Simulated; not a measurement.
## Simulated STM of Hf2CS2 MXene, 3 layers, AB

Wanted: filled- and empty-state images of Hf2CS2 MXene, 3 layers, AB.

Program: an electronic-structure code. Level of theory: plane-wave DFT, PBE-D4, built-in PAW, in the first sound run; inputs show where later runs differ. Results are calculated unless marked as measured.

This is a report of a sequence of runs, with most program output left out.

### Step 1. Set-up

The cell holds 15 atoms: 6 S, 6 Hf and 3 C. Cell: a = 3.289 Å, b = 3.289 Å, c = 80.361 Å, α = 90.0°, β = 90.0°, γ = 120.0°. Vacuum lies along c.

### Step 2. Relaxation

The starting cell is a guess, so the in-plane lattice and the atoms are relaxed first, with the slab cut off from its images along the normal.

Contents of input.yaml:

```yaml
crystal:
  lattice:
    - [3.289, 0.0, 0.0]
    - [-1.6445, 2.848357553, 0.0]
    - [0.0, 0.0, 80.3608955895]
  atoms:
    - { symbol: S, position: [0.3333333333, 0.6666666667, 0.3465615931] }
    - { symbol: Hf, position: [0.6666666667, 0.3333333333, 0.3691148197] }
    - { symbol: C, position: [0.0, 0.0, 0.3852638654] }
    - { symbol: Hf, position: [0.3333333333, 0.6666666667, 0.4014129111] }
    - { symbol: S, position: [0.6666666667, 0.3333333333, 0.4239661377] }
    - { symbol: S, position: [0.6666666667, 0.3333333333, 0.4612977277] }
    - { symbol: Hf, position: [0.0, 0.0, 0.4838509543] }
    - { symbol: C, position: [0.3333333333, 0.6666666667, 0.5] }
    - { symbol: Hf, position: [0.6666666667, 0.3333333333, 0.5161490457] }
    - { symbol: S, position: [0.0, 0.0, 0.5387022723] }
    - { symbol: S, position: [0.3333333333, 0.6666666667, 0.5760338623] }
    - { symbol: Hf, position: [0.6666666667, 0.3333333333, 0.5985870889] }
    - { symbol: C, position: [0.0, 0.0, 0.6147361346] }
    - { symbol: Hf, position: [0.3333333333, 0.6666666667, 0.6308851803] }
    - { symbol: S, position: [0.6666666667, 0.3333333333, 0.6534384069] }
  periodic: [true, true, false]
kpoints:
  mp_grid: { grid: [10, 10, 1] }
hamiltonian:
  xc: pbe
  dispersion: d4
scf:
  occupations: { method: fermi_dirac, width: 0.05 }
  convergence: { dr2_threshold: 1.0e-09 }
relax:
  f_tol: 0.015
  max_steps: 90
  cell: {}
output:
  write_potential: true
  write_density: true
  volumetric_format: npy
```

Launch:

```
> dft run input.yaml --threads 4 --pin off --max-ram 6144MiB --backend cpu --events-out ev --progress --plain --runs-dir out
```

Elapsed: 13 min, on 4 threads of Arm Neoverse V1, shared host; peak memory 2.6 GiB.

The steps of the relaxation:

| step | energy less that of the first step (eV) | largest force component (eV/Å) | volume (Å³) |
| --- | --- | --- | --- |
| 1 | 0.0000 | 2.1450 | 752.84 |
| 2 | -1.5715 | 0.8867 | 779.99 |
| 3 | -1.1849 | 1.8174 | 838.74 |
| 4 | -1.8035 | 0.0545 | 809.24 |
| 5 | -1.8200 | 0.0315 | 809.58 |
| 6 | -1.8408 | 0.0235 | 809.91 |
| 7 | -1.8542 | 0.0487 | 811.07 |
| 8 | -1.8572 | 0.0345 | 811.93 |
| 9 | -1.8573 | 0.0325 | 812.03 |
| 10 | -1.8574 | 0.0127 | 811.92 |
| 11* | -1.8720 | 0.0117 | 811.92 |
| 12 | -1.8720 | 0.0043 | 812.41 |
| 13* | -1.8721 | 0.0043 | 812.41 |

Relaxation steps marked * repeat the geometry before them on a plane-wave basis chosen anew for their cell, so energy and pressure can jump there. Relaxation step 3 was tried and not accepted.

The run keeps the 6 symmetry operations that it works with, so distortions that break them were not tested.

| cell as run | before | after | change |
| --- | --- | --- | --- |
| a (Å) | 3.289 | 3.417 | +3.9 % |
| b (Å) | 3.289 | 3.417 | +3.9 % |

The atoms that moved most (Å, along periodic axes as changes of fractional coordinates times the final cell, across vacuum about the mean position):

| atom | dx | dy | dz | length |
| --- | --- | --- | --- | --- |
| S15 | 0.000 | 0.000 | -0.769 | 0.769 |
| S1 | 0.000 | 0.000 | 0.586 | 0.586 |
| Hf12 | 0.000 | 0.000 | -0.546 | 0.546 |
| C13 | 0.000 | 0.000 | -0.531 | 0.531 |
| Hf14 | 0.000 | 0.000 | -0.513 | 0.513 |
| S6 | 0.000 | 0.000 | 0.427 | 0.427 |
| Hf4 | 0.000 | 0.000 | 0.366 | 0.366 |
| C3 | 0.000 | 0.000 | 0.349 | 0.349 |

Numbers from this step:

* energy at zero smearing: -100515.3189 eV

The lattice constant a goes from 3.289 to 3.417 Å.

### Step 3. Band densities for the images

This step: plane-wave DFT, PBE-D4, built-in PAW; Tersoff-Hamann images.

In the Tersoff-Hamann model the current follows the density of the states between the Fermi level and the bias, at the tip's place. That density is a faint tail, so the mesh is dense, empty bands are added and converged tightly, and narrow windows give the spectrum.

The cell differs from the one that the last finished run ended in (c 80.361 → 40.305 Å).

Contents of input.yaml:

```yaml
crystal:
  lattice:
    - [3.4166463239, 0.0, 0.0]
    - [-1.7083231619, 2.9589025122, 0.0]
    - [0.0, 0.0, 40.3054230165]
  atoms:
    - { symbol: S, position: [0.3333333333, 0.6666666667, 0.2108897355] }
    - { symbol: Hf, position: [0.6666666667, 0.3333333333, 0.2495209064] }
    - { symbol: C, position: [0.0, 0.0, 0.28217944] }
    - { symbol: Hf, position: [0.3333333333, 0.6666666667, 0.3147909986] }
    - { symbol: S, position: [0.6666666667, 0.3333333333, 0.3533811006] }
    - { symbol: S, position: [0.6666666667, 0.3333333333, 0.4356942911] }
    - { symbol: Hf, position: [0.0, 0.0, 0.4741606002] }
    - { symbol: C, position: [0.3333333333, 0.6666666667, 0.5067833135] }
    - { symbol: Hf, position: [0.6666666667, 0.3333333333, 0.5393619246] }
    - { symbol: S, position: [0.0, 0.0, 0.5778797181] }
    - { symbol: S, position: [0.3333333333, 0.6666666667, 0.6466867128] }
    - { symbol: Hf, position: [0.6666666667, 0.3333333333, 0.6852832146] }
    - { symbol: C, position: [0.0, 0.0, 0.7178499961] }
    - { symbol: Hf, position: [0.3333333333, 0.6666666667, 0.7505055499] }
    - { symbol: S, position: [0.6666666667, 0.3333333333, 0.7891102645] }
kpoints:
  mp_grid: { grid: [24, 24, 1] }
hamiltonian:
  xc: pbe
  dispersion: d4
scf:
  occupations: { method: fermi_dirac, width: 0.05 }
  convergence: { dr2_threshold: 1.0e-09 }
  n_extra_bands: 24
efield:
  axis: 3
  dipole_correction: true
  ramp_position: 0.97
  ramp_width: 0.06
output:
  band_densities:
    - { e_range: [-0.8, 0] }
    - { e_range: [-2.0, 0] }
    - { e_range: [-3.0, 0] }
    - { e_range: [0, 0.8] }
    - { e_range: [0, 2.0] }
    - { e_range: [0, 3.0] }
    - { e_range: [-3.0, -2.8] }
    - { e_range: [-2.8, -2.6] }
    - { e_range: [-2.6, -2.4] }
    - { e_range: [-2.4, -2.2] }
    - { e_range: [-2.2, -2.0] }
    - { e_range: [-2.0, -1.8] }
    - { e_range: [-1.8, -1.6] }
    - { e_range: [-1.6, -1.4] }
    - { e_range: [-1.4, -1.2] }
    - { e_range: [-1.2, -1.0] }
    - { e_range: [-1.0, -0.8] }
    - { e_range: [-0.8, -0.6] }
    - { e_range: [-0.6, -0.4] }
    - { e_range: [-0.4, -0.2] }
    - { e_range: [-0.2, 0.0] }
    - { e_range: [0.0, 0.2] }
    - { e_range: [0.2, 0.4] }
    - { e_range: [0.4, 0.6] }
    - { e_range: [0.6, 0.8] }
    - { e_range: [0.8, 1.0] }
    - { e_range: [1.0, 1.2] }
    - { e_range: [1.2, 1.4] }
    - { e_range: [1.4, 1.6] }
    - { e_range: [1.6, 1.8] }
    - { e_range: [1.8, 2.0] }
    - { e_range: [2.0, 2.2] }
    - { e_range: [2.2, 2.4] }
    - { e_range: [2.4, 2.6] }
    - { e_range: [2.6, 2.8] }
    - { e_range: [2.8, 3.0] }
  band_residual_tolerance: 0.0001
  dos: { projected: true, e_range: [-5, 4] }
  write_potential: true
  write_density: true
  volumetric_format: npy
```

Run time: 3.1 min. Hardware: 4 threads; peak memory 3.4 GiB; 12 min of CPU time.

Numbers from this step:

```yaml
energy_at_zero_smearing: -100515.3120 eV
work_function_upper_face: 6.129 eV
dipole_along_the_normal: 4.65e-4 e·Å
decay_constant_at_minus_0p8_v: 1.335 Å⁻¹
decay_constant_at_minus_2_v: 1.451 Å⁻¹
decay_constant_at_minus_3_v: 1.505 Å⁻¹
decay_constant_at_plus_0p8_v: 1.360 Å⁻¹
decay_constant_at_plus_2_v: 1.226 Å⁻¹
decay_constant_at_plus_3_v: 1.084 Å⁻¹
```

Tip height over the top atom over a1 and a2. Constant current at the density 1.631e-05 e/Å^3, sample bias +0.8 V.

Ten even steps from '0' (2.64 Å) to '9' (3.19 Å):
```
555555555555555555555555
555555554455544555555555
555444444333344444455555
555443333222333344555555
555433221111223345556666
655432211011223455666666
655432100001234556667766
654431100011344566777776
654321000012345677788777
655321101123556778888877
655321111235567888888887
655332223355678899999887
654432234456788999999887
654433344567889999999887
655433455678899999999887
655444556778999999999877
655445566788999999998876
655455667788999999988776
555555667888999999888766
555556677888999998887766
555556677788888888777665
555556667778888877766655
555556666777777776666555
555555666666666666655555
```
Columns: a1 from 0 to 0.958; rows upwards: a2 from 0 to 0.958.

Tip height over the top atom over a1 and a2. Constant current at the density 4.507e-07 e/Å^3, sample bias +2 V.

Ten even steps from '0' (4.960 Å) to '9' (5.037 Å):
```
555444444444444444444555
554444333333333334444555
544433322222222333444555
544332221111122233445555
544322111001112234455555
543321100000112334555555
543221000000122345566665
543211000001123455666665
543210000001234556777765
543210000012345567777765
543211001123456678888766
543211111234567788888776
543221122345677899998776
543222223456778999998776
543322334556789999998765
543333345567899999998765
544334455678899999988765
544444556778899999887765
544445566778899998877665
544455566778888888776655
555555566777777777766555
555555566666777666665555
555555555556666555555555
555555555555555555555555
```
Columns: a1 from 0 to 0.958; rows upwards: a2 from 0 to 0.958.

Tip height over the top atom over a1 and a2. Constant current at the density 8.029e-05 e/Å^3, sample bias -2 V.

Values in Å, 12 rows by 16 columns, each cell a mean:
```
2.82 2.83 2.86 2.88 2.92 2.94 2.96 2.97 2.96 2.95 2.93 2.91 2.88 2.85 2.83 2.82
2.87 2.86 2.86 2.86 2.86 2.86 2.86 2.86 2.86 2.86 2.86 2.86 2.86 2.87 2.87 2.87
2.92 2.90 2.86 2.83 2.79 2.77 2.76 2.77 2.80 2.83 2.87 2.90 2.93 2.94 2.95 2.94
2.97 2.93 2.86 2.81 2.74 2.71 2.72 2.76 2.83 2.89 2.95 2.99 3.02 3.03 3.03 3.01
3.01 2.95 2.87 2.80 2.73 2.72 2.78 2.84 2.93 2.99 3.05 3.08 3.10 3.10 3.09 3.06
3.02 2.96 2.87 2.81 2.77 2.80 2.88 2.95 3.03 3.08 3.13 3.15 3.16 3.15 3.12 3.09
3.01 2.95 2.87 2.82 2.84 2.89 2.97 3.04 3.11 3.15 3.18 3.19 3.19 3.17 3.13 3.09
2.99 2.92 2.86 2.85 2.90 2.96 3.04 3.10 3.15 3.18 3.20 3.21 3.19 3.17 3.12 3.06
2.94 2.89 2.86 2.88 2.95 3.01 3.08 3.13 3.17 3.19 3.20 3.19 3.17 3.14 3.08 3.02
2.89 2.85 2.86 2.90 2.98 3.03 3.10 3.13 3.16 3.17 3.17 3.16 3.12 3.08 3.01 2.95
2.83 2.83 2.86 2.91 2.98 3.03 3.08 3.11 3.12 3.13 3.11 3.09 3.05 3.00 2.93 2.88
2.81 2.82 2.86 2.91 2.96 3.00 3.03 3.05 3.06 3.05 3.03 3.00 2.96 2.91 2.86 2.82
```
Columns: a1 from 0 to 0.958; rows upwards: a2 from 0 to 0.958.

Tip height over the top atom over a1 and a2. Constant current at the density 1.242e-04 e/Å^3, sample bias -3 V.

Values in Å, 12 rows by 16 columns, each cell a mean:
```
2.78 2.80 2.84 2.87 2.92 2.95 2.97 2.98 2.98 2.96 2.94 2.91 2.86 2.83 2.79 2.77
2.84 2.84 2.85 2.86 2.87 2.88 2.89 2.89 2.89 2.88 2.87 2.86 2.85 2.84 2.84 2.84
2.91 2.89 2.87 2.85 2.83 2.82 2.82 2.82 2.83 2.85 2.87 2.89 2.91 2.93 2.93 2.93
2.97 2.94 2.89 2.84 2.80 2.78 2.79 2.81 2.86 2.90 2.95 2.98 3.01 3.02 3.02 3.00
3.01 2.97 2.90 2.84 2.80 2.79 2.83 2.88 2.95 3.00 3.05 3.07 3.09 3.10 3.08 3.06
3.03 2.97 2.90 2.85 2.82 2.84 2.90 2.97 3.04 3.08 3.12 3.14 3.15 3.15 3.12 3.09
3.02 2.96 2.89 2.85 2.86 2.91 2.98 3.04 3.11 3.14 3.18 3.19 3.18 3.17 3.13 3.09
2.99 2.93 2.87 2.86 2.90 2.96 3.04 3.10 3.15 3.18 3.20 3.20 3.19 3.16 3.12 3.06
2.93 2.88 2.85 2.87 2.94 3.01 3.08 3.13 3.17 3.19 3.20 3.19 3.17 3.13 3.07 3.01
2.87 2.83 2.84 2.89 2.96 3.03 3.09 3.13 3.16 3.17 3.17 3.15 3.12 3.07 3.00 2.94
2.80 2.79 2.83 2.89 2.97 3.02 3.08 3.10 3.12 3.13 3.11 3.09 3.04 2.99 2.91 2.85
2.76 2.78 2.83 2.89 2.95 2.99 3.03 3.05 3.06 3.06 3.03 3.00 2.95 2.89 2.83 2.78
```
Columns: a1 from 0 to 0.958; rows upwards: a2 from 0 to 0.958.

Density over a1 and a2. Constant height 5 Å over the top atom, sample bias -0.8 V.

Values in units of 1e-7 e/Å³, 12 rows by 16 columns, each cell a mean:
```
1.4 1.4 1.4 1.4 1.4 1.4 1.4 1.4 1.4 1.4 1.4 1.4 1.4 1.4 1.4 1.4
1.4 1.4 1.4 1.4 1.4 1.4 1.4 1.4 1.4 1.4 1.4 1.4 1.4 1.4 1.4 1.4
1.4 1.4 1.4 1.4 1.4 1.4 1.4 1.4 1.4 1.4 1.4 1.4 1.4 1.4 1.4 1.4
1.4 1.4 1.4 1.4 1.4 1.3 1.3 1.4 1.4 1.4 1.4 1.4 1.4 1.4 1.4 1.4
1.4 1.4 1.4 1.4 1.4 1.4 1.4 1.4 1.4 1.4 1.5 1.5 1.5 1.5 1.5 1.5
1.4 1.4 1.4 1.4 1.4 1.4 1.4 1.4 1.4 1.5 1.5 1.5 1.5 1.5 1.5 1.5
1.4 1.4 1.4 1.4 1.4 1.4 1.4 1.4 1.5 1.5 1.5 1.6 1.6 1.5 1.5 1.5
1.4 1.4 1.4 1.4 1.4 1.4 1.5 1.5 1.5 1.5 1.6 1.6 1.6 1.5 1.5 1.5
1.4 1.4 1.4 1.4 1.4 1.4 1.5 1.5 1.5 1.6 1.6 1.6 1.5 1.5 1.5 1.4
1.4 1.4 1.4 1.4 1.4 1.5 1.5 1.5 1.5 1.5 1.5 1.5 1.5 1.5 1.4 1.4
1.4 1.4 1.4 1.4 1.4 1.5 1.5 1.5 1.5 1.5 1.5 1.5 1.5 1.4 1.4 1.4
1.4 1.4 1.4 1.4 1.4 1.4 1.4 1.5 1.5 1.5 1.4 1.4 1.4 1.4 1.4 1.4
```
Columns: a1 from 0 to 0.958; rows upwards: a2 from 0 to 0.958.

Table of local density of states 4 A over the top atom by energy, zero at the Fermi level; values in e/(Å³ eV):

| energy (eV) | mean over the cell | over S (atom 15) | over Hf (atom 14) |
| --- | --- | --- | --- |
| -2.90 | 9.6e-7 | 1.3e-6 | 8.4e-7 |
| -2.70 | 1.5e-6 | 2.7e-6 | 1.1e-6 |
| -2.50 | 1.5e-6 | 2.7e-6 | 1.3e-6 |
| -2.30 | 1.7e-6 | 2.9e-6 | 1.2e-6 |
| -2.10 | 2.3e-6 | 3.3e-6 | 1.9e-6 |
| -1.90 | 2.6e-6 | 3.8e-6 | 2.1e-6 |
| -1.70 | 2.1e-6 | 3.2e-6 | 1.5e-6 |
| -1.50 | 1.5e-6 | 2.7e-6 | 7.0e-7 |
| -1.30 | 1.4e-6 | 2.7e-6 | 5.0e-7 |
| -1.10 | 1.5e-6 | 2.6e-6 | 7.3e-7 |
| -0.90 | 2.0e-6 | 3.2e-6 | 1.2e-6 |
| -0.70 | 3.1e-6 | 3.9e-6 | 2.6e-6 |
| -0.50 | 2.9e-6 | 3.6e-6 | 2.5e-6 |
| -0.30 | 2.8e-6 | 3.4e-6 | 2.4e-6 |
| -0.10 | 1.7e-6 | 2.2e-6 | 1.3e-6 |
| 0.10 | 1.9e-6 | 2.4e-6 | 1.5e-6 |
| 0.30 | 8.6e-7 | 1.3e-6 | 4.6e-7 |
| 0.50 | 9.5e-7 | 1.3e-6 | 6.1e-7 |
| 0.70 | 1.7e-6 | 2.3e-6 | 1.1e-6 |
| 0.90 | 2.0e-6 | 2.5e-6 | 1.5e-6 |
| 1.10 | 2.2e-6 | 2.8e-6 | 1.7e-6 |
| 1.30 | 3.4e-6 | 4.2e-6 | 2.7e-6 |
| 1.50 | 3.9e-6 | 4.5e-6 | 3.3e-6 |
| 1.70 | 3.9e-6 | 4.7e-6 | 3.2e-6 |
| 1.90 | 5.1e-6 | 5.8e-6 | 4.5e-6 |
| 2.10 | 8.3e-6 | 9.4e-6 | 7.4e-6 |
| 2.30 | 1.0e-5 | 1.2e-5 | 9.7e-6 |
| 2.50 | 9.2e-6 | 1.0e-5 | 8.4e-6 |
| 2.70 | 1.6e-5 | 1.7e-5 | 1.5e-5 |
| 2.90 | 1.7e-5 | 1.9e-5 | 1.6e-5 |

States from 0 to 2 eV. Table of planar mean of the window's density by height over the top atom:

| height over the top atom (Å) | planar mean of the window's density (e/Å³) |
| --- | --- |
| 1.50 | 0.00235 |
| 1.75 | 0.00128 |
| 2.00 | 6.9e-4 |
| 2.25 | 3.8e-4 |
| 2.50 | 2.1e-4 |
| 2.75 | 1.1e-4 |
| 3.00 | 6.0e-5 |
| 3.25 | 3.3e-5 |
| 3.50 | 1.8e-5 |
| 3.75 | 9.5e-6 |
| 4.00 | 5.2e-6 |
| 4.25 | 2.8e-6 |
| 4.50 | 1.5e-6 |
| 4.75 | 8.3e-7 |
| 5.00 | 4.5e-7 |
| 5.25 | 2.5e-7 |
| 5.50 | 1.4e-7 |
| 5.75 | 7.5e-8 |
| 6.00 | 4.1e-8 |
| 6.25 | 2.3e-8 |
| 6.50 | 1.3e-8 |
| 6.75 | 7.2e-9 |

Projected DOS per atom over height of the atomic layer and energy from the Fermi level. Layers: S Hf C Hf S S Hf C Hf S S Hf C Hf S from below.

Values in states/eV, 22 rows by 15 columns, each cell a mean:
```
0.13 1.13 0.28 1.14 0.13 0.13 1.13 0.28 1.12 0.12 0.13 1.13 0.28 1.13 0.13
0.13 1.24 0.31 1.24 0.13 0.13 1.26 0.30 1.28 0.13 0.12 1.27 0.31 1.26 0.13
0.11 0.86 0.26 0.86 0.11 0.11 0.89 0.27 0.90 0.11 0.11 0.87 0.26 0.87 0.11
0.10 0.44 0.10 0.45 0.10 0.10 0.46 0.11 0.46 0.10 0.10 0.45 0.10 0.45 0.10
0.12 0.46 0.10 0.47 0.12 0.12 0.46 0.10 0.46 0.11 0.12 0.47 0.10 0.46 0.12
0.11 0.46 0.10 0.46 0.11 0.11 0.45 0.09 0.45 0.11 0.11 0.47 0.10 0.46 0.11
0.13 0.41 0.10 0.42 0.13 0.13 0.44 0.11 0.45 0.13 0.13 0.43 0.10 0.41 0.13
0.12 0.31 0.09 0.31 0.12 0.12 0.31 0.09 0.32 0.12 0.12 0.32 0.09 0.31 0.12
0.13 0.25 0.08 0.25 0.13 0.12 0.25 0.08 0.25 0.13 0.13 0.25 0.08 0.24 0.12
0.19 0.21 0.13 0.21 0.20 0.23 0.20 0.15 0.20 0.23 0.20 0.21 0.13 0.21 0.20
0.29 0.11 0.20 0.10 0.28 0.22 0.11 0.16 0.11 0.21 0.26 0.10 0.19 0.11 0.27
0.65 0.19 0.51 0.19 0.64 0.67 0.19 0.51 0.19 0.62 0.60 0.19 0.50 0.19 0.67
1.12 0.32 0.66 0.32 1.03 0.89 0.28 0.57 0.28 0.79 0.86 0.30 0.61 0.30 1.04
1.46 0.50 0.50 0.58 1.43 1.48 0.57 0.60 0.56 1.43 1.43 0.57 0.57 0.52 1.50
1.36 0.64 0.71 0.62 1.24 1.29 0.63 0.66 0.63 1.41 1.36 0.64 0.71 0.66 1.35
1.53 1.10 1.57 1.08 1.36 1.33 0.96 1.39 0.97 1.34 1.34 1.00 1.42 1.01 1.52
0.99 1.01 1.43 0.93 1.00 1.07 1.06 1.67 1.25 1.49 1.52 1.19 1.57 1.10 1.08
1.10 0.50 0.53 0.48 1.07 1.00 0.49 0.51 0.36 0.56 0.56 0.35 0.52 0.48 1.02
0.91 0.54 0.61 0.55 1.06 1.18 0.57 0.65 0.42 0.70 0.70 0.43 0.66 0.57 1.02
0.85 0.54 0.51 0.55 0.92 0.70 0.45 0.46 0.48 0.92 0.96 0.51 0.49 0.47 0.68
0.38 0.41 0.52 0.44 0.50 0.71 0.52 0.49 0.54 0.92 0.84 0.51 0.48 0.46 0.51
0.20 0.32 0.40 0.34 0.26 0.25 0.34 0.43 0.38 0.33 0.34 0.38 0.42 0.32 0.20
```
Columns: height of the atomic layer (Å) from 8.5 to 31.8 (not evenly spaced); rows upwards: energy from the Fermi level (eV) from -4.97 to 3.92.

Band density in the ca plane at fractional y = 0.667, with atoms of S and Hf and C within 0.2 Å of it.

Ten even steps from '0' (0.02 × 1e-2 Å⁻³) to '9' (9.44 × 1e-2 Å⁻³), each cell a mean:
```
11000122110000012210000000000012210000000000
11000122110000012210000000000012210000000000
11000111100000011110000000000011110000011100
00000011000000000000001121100000000001233200
01111000000000000000013554210000000013544310
11111000000000000000015998410000000014501310
11111000000000000000014776310000000014523310
00010000000000000000012332100000000002444210
10000111100000001100001111000011100000122100
```
Columns run along c (16.0 Å, from fractional 0.29 to 0.69 of the cell), rows up along a (3.4 Å). Atoms in or near the plane, at fractional coordinates: Hf at (0.31, 0.33), C at (0.51, 0.33), S at (0.65, 0.33).

Band density in the ca plane at fractional y = 0.667, with atoms of S and Hf and C within 0.2 Å of it.

Ten even steps from '0' (0.00 Å⁻³) to '9' (0.39 Å⁻³), each cell a mean:
```
11001223210000123321000000000123321000001100
11001233210000124431000000001134321000000000
11001122210000122221000111000123210000112110
11111111100000001110011221100011100001355310
01211110000000000000013554210000000014776520
01222100000000000000025998410000000025702420
01221100000000000000014776310000000015744520
01111111000000000000012333110000000012576420
10001122100000011211001111100112110001233210
```
Columns run along c (16.0 Å, from fractional 0.29 to 0.69 of the cell), rows up along a (3.4 Å). Atoms in or near the plane, at fractional coordinates: Hf at (0.31, 0.33), C at (0.51, 0.33), S at (0.65, 0.33).

Band density in the ca plane at fractional y = 0.667, with atoms of S and Hf and C within 0.2 Å of it.

Ten even steps from '0' (0.00 Å⁻³) to '9' (0.56 Å⁻³), each cell a mean:
```
00000000000000000001111112233211122332100001
00000000000000000000111112333211123332100002
00000000000000000011222111222211112332100001
00000000000000000135654211112221122211000000
00000000000000000379886310011122321110000000
00000000000000001497056310001123321100000000
00000000000000001498476310001123321100000000
00000000000000000257875211111122222110000000
00000000000000000013432111122211122221000001
```
Columns run along c (16.0 Å, from fractional 0.03 to 0.43 of the cell), rows up along a (3.4 Å). Atoms in or near the plane, at fractional coordinates: S at (0.21, 0.33), Hf at (0.31, 0.33).

By hand: a state at energy E under a flat barrier decays with κ = 0.512 √(barrier in eV) Å⁻¹. For the window at +0.8 V the mean barrier is 6.13 − (+0.40) = 5.73 eV, so κ = 1.23 Å⁻¹ for states at the zone centre; the fit gives 1.36 Å⁻¹. It is larger, as for states with momentum along the surface, which decay faster.

Over the biases and setpoints the corrugation runs from 0.040 to 0.55 Å.

[end of part 1 of 2]

[Logs are printed without paths, hosts, clocks, repeated set-up lines and the standing remarks that a program may print on its own settings, such as how far it seeks lower states.]

[Hosts, paths, dates, database ids (printed as entryN), source tags and the programs' standing remarks are cut or masked in the printed files.]
